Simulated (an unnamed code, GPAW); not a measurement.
# A Ti chain with one Pd atom in line: relaxation, then transmission at several levels, part 3 of 3

Aim: the conductance of a Ti chain with one Pd atom in line after relaxation, and whether geometry, basis or functional moves it most.

GPAW 26.7.0 and the unnamed code; unnamed-code plane waves; relaxation of the junction with the lead ends held; PAW set soft_1 (the session's first sound run).

So far, transmission at the Fermi level (one spin): step 3 (plane waves, PBE) 0.0419; step 5 (GPAW, szp: basis = "szp(dzp)", PBE, GPAW) 0.0379; step 6 (GPAW, sz: basis = "sz(dzp)", PBE, GPAW) 0.0221; step 7 (LDA in the dzp basis: xc = "LDA") 0.0408; step 8 (without the relaxation: geometry = "as built", PBE, GPAW) 2.31.

## 11. SCF mesh 1×1×6

The SCF mesh sets the Fermi level of the repeated cell.

This step: GPAW LCAO, PAW setups; Landauer transmission from Green's functions with principal layers (ASE), zero bias (GPAW 26.7.0).

Input file run.py:

```python
import json
import numpy as np
from ase import Atoms
from ase.transport.calculators import TransportCalculator
from gpaw import GPAW, FermiDirac
from gpaw.lcao.tools import get_lcao_hamiltonian
from scipy.linalg import eigh

# The junction with lead layers at both ends, along the third cell vector
device = Atoms(
    ['Ti', 'Ti', 'Ti', 'Ti', 'Ti', 'Ti', 'Ti', 'Ti', 'Pd', 'Ti', 'Ti', 'Ti', 'Ti', 'Ti', 'Ti', 'Ti', 'Ti'],
    positions=[
        [4.50000, 4.50000, 1.15000],
        [4.50000, 4.50000, 3.45000],
        [4.50000, 4.50000, 5.75000],
        [4.50000, 4.50000, 8.05000],
        [4.50000, 4.50000, 10.35000],
        [4.50000, 4.50000, 12.65000],
        [4.49772, 4.60565, 15.65225],
        [4.49041, 4.79560, 17.54311],
        [4.42633, 6.17948, 19.61639],
        [4.48801, 4.73970, 21.63547],
        [4.49747, 4.57861, 23.53039],
        [4.50000, 4.50000, 26.53120],
        [4.50000, 4.50000, 28.83120],
        [4.50000, 4.50000, 31.13120],
        [4.50000, 4.50000, 33.43120],
        [4.50000, 4.50000, 35.73120],
        [4.50000, 4.50000, 38.03120]],
    cell=[[9.0, 0.0, 0.0], [0.0, 9.0, 0.0], [0.0, 0.0, 39.1812]],
    pbc=True)

# One principal layer of the lead: the first 5 atoms of the device
lead = Atoms(
    ['Ti', 'Ti', 'Ti', 'Ti', 'Ti'],
    positions=[
        [4.50000, 4.50000, 1.15000],
        [4.50000, 4.50000, 3.45000],
        [4.50000, 4.50000, 5.75000],
        [4.50000, 4.50000, 8.05000],
        [4.50000, 4.50000, 10.35000]],
    cell=[[9.0, 0.0, 0.0], [0.0, 9.0, 0.0], [0.0, 0.0, 11.5]],
    pbc=True)

settings = dict(mode='lcao', basis='dzp', xc='PBE', h=0.2,
                occupations=FermiDirac(0.1), maxiter=250,
                mixer=dict(beta=0.1, nmaxold=8, weight=100.0),
                convergence=dict(density=0.0001))
energies = np.arange(-2, 2 + 1e-9, 0.025)
eta = 0.0001
n1, n2 = 1, 1
# k and -k transmit alike, so half of the mesh across the current serves
mesh = [(i, j) for i in range(n1) for j in range(n2) if (i, j) <= (-i % n1, -j % n2)]
weights = np.array([1 if (i, j) == (-i % n1, -j % n2) else 2 for i, j in mesh]) / (n1 * n2)

# [... helper functions left out ...]
fermi_lead = ground_state(lead, (1, 1, 10), 'lead.txt')
fermi_device = ground_state(device, (1, 1, 6), 'device.txt')
# [... loop over the mesh left out, but for ...]
        # Shift the lead onto the potential of the device's first layer
        shift = ((H[:, 0, 0] - H0[:, 0, 0]) / S0[0, 0]).real.mean()
# [...]
kT = 8.617333e-5 * 300
bias = [0.1, 0.2, 0.5, 1.0, 1.5, 2.0]
# [... integrals and printing left out ...]
```

On the command line:

```console
> OMP_NUM_THREADS=1 OPENBLAS_NUM_THREADS=1 python run.py
```

Numbers from this step:

```
conductance                                 : 0.04040 G₀
largest misfit of the first principal layer : 0.1454 eV
shift that aligns the lead                  : 0.001863 eV
transmission at the Fermi level (one spin)  : 0.03819
```

One spin. Transmission, zone mean against energy, zero at the Fermi level:

```
energy (eV)  transmission, zone mean
     -2.000                    0.960
     -1.900                    0.518
     -1.800                    0.206
     -1.700                   0.0855
     -1.600                  0.00940
     -1.500                   0.0989
     -1.400                    0.784
     -1.300                    0.996
     -1.200                    0.994
     -1.150                    0.997
     -1.100                    0.985
     -1.000                    0.719
     -0.900                    0.755
     -0.850                     1.96
     -0.800                     1.00
     -0.700                    0.496
     -0.600                    0.359
     -0.525                     1.03
     -0.500                    0.547
     -0.400                    0.101
     -0.300                   0.0578
     -0.200                   0.0448
     -0.100                   0.0400
      0.000                   0.0382
      0.100                   0.0518
      0.200                    0.614
      0.225                     1.66
      0.300                     1.31
      0.350                     1.12
      0.400                    0.144
      0.500                   0.0494
      0.600                   0.0466
      0.700                   0.0491
      0.800                   0.0537
      0.900                   0.0585
      1.000                   0.0583
      1.100                  0.00815
      1.200                    0.250
      1.300                    0.179
      1.400                   0.0314
      1.500                    0.633
      1.600                    0.638
      1.700                    0.416
      1.800                    0.125
      1.900                    0.818
      2.000                    0.311
```

Not self-consistent under bias; the bias window is split evenly. Table of current through one cell, from the zero-bias transmission by bias:

```
bias (V)  current through one cell, from the zero-bias transmission (μA)
   0.100                                                           0.323
   0.200                                                           0.737
   0.500                                                            7.89
   1.000                                                            22.8
   1.500                                                            34.2
   2.000                                                            53.5
```

The transmission of the three most open eigenchannels by energy, zero at the Fermi level:

```
energy (eV)  channel 1  channel 2  channel 3
     -2.000      0.960     1.3e-5          0
     -1.800      0.206     9.1e-6          0
     -1.600    0.00940     1.3e-6          0
     -1.400      0.784     8.5e-6          0
     -1.200      0.993     2.3e-4     8.4e-5
     -1.000      0.686     0.0271    0.00438
     -0.800      0.938     0.0421     0.0216
     -0.600      0.305     0.0493    0.00431
     -0.400     0.0662     0.0335    0.00146
     -0.200     0.0333     0.0111     4.2e-4
      0.000     0.0332    0.00490     1.2e-4
      0.200      0.378      0.219     0.0114
      0.400     0.0778     0.0611    0.00258
      0.600     0.0453     9.3e-4     2.7e-4
      0.800     0.0530     7.0e-4     2.5e-5
      1.000     0.0578     5.1e-4     8.9e-6
      1.200      0.249     6.6e-4     1.2e-5
      1.400     0.0233    0.00806     1.2e-5
      1.600      0.638     1.2e-4     4.1e-7
      1.800      0.125     3.0e-4     3.0e-7
      2.000      0.311     2.0e-4     2.0e-7
```

The conductance, 0.0404 G₀, lies 0.3 % below that of the dzp run.

## 12. Summary of results

```
conductance                                        : 0.0405 G₀
transmission at the Fermi level, mean of the spins : 0.0383
```

What this shows: In the dzp basis the junction conducts 0.0405 G₀ at 300 K, with T = 0.0383 a spin at the Fermi level; the szp basis reaches that conductance within 10 %. Relaxation moved atoms by up to 1.7 Å and took the conductance from 2.31 to 0.0405 G₀, as a ratio a larger change than the step from dzp to the minimal basis. Plane waves (PBE) give T = 0.0419 there. Measured against the first run (pw-pbe), the nearest curve is that of dzp-LDA (r.m.s. 0.22) and the farthest that of asbuilt (1.3). Moves of this size go well beyond a change of bond lengths: the free chain atoms or the scatterer took up a new arrangement, and the name in the title describes the start. The leads kept an estimated spacing and the cell its length, so the junction may be under some tension or compression. The run had no spin polarisation, so a magnetic state, which chains and small molecules with open shells often have, wasn't tested. An evenly spaced straight chain is an idealisation: free chains tend to dimerise, zigzag or, where a band edge lies near the Fermi level, turn magnetic. The currents use the zero-bias T(E) throughout, which holds only while the bias is small against the distance to the nearest feature. Within about eight thermal energies of the Fermi level ln T(E) bends sharply from one computed energy to the next, or the lead's channel count changes, so the thermal averages, above all the thermopower, rest on an interpolation that may be rough.

[Logs are printed without paths, hosts, clocks, repeated set-up lines and the standing remarks that a program may print on its own settings, such as how far it seeks lower states.]

[Hosts, paths, dates, database ids (printed as entryN), source tags and the programs' standing remarks are cut or masked in the printed files.]
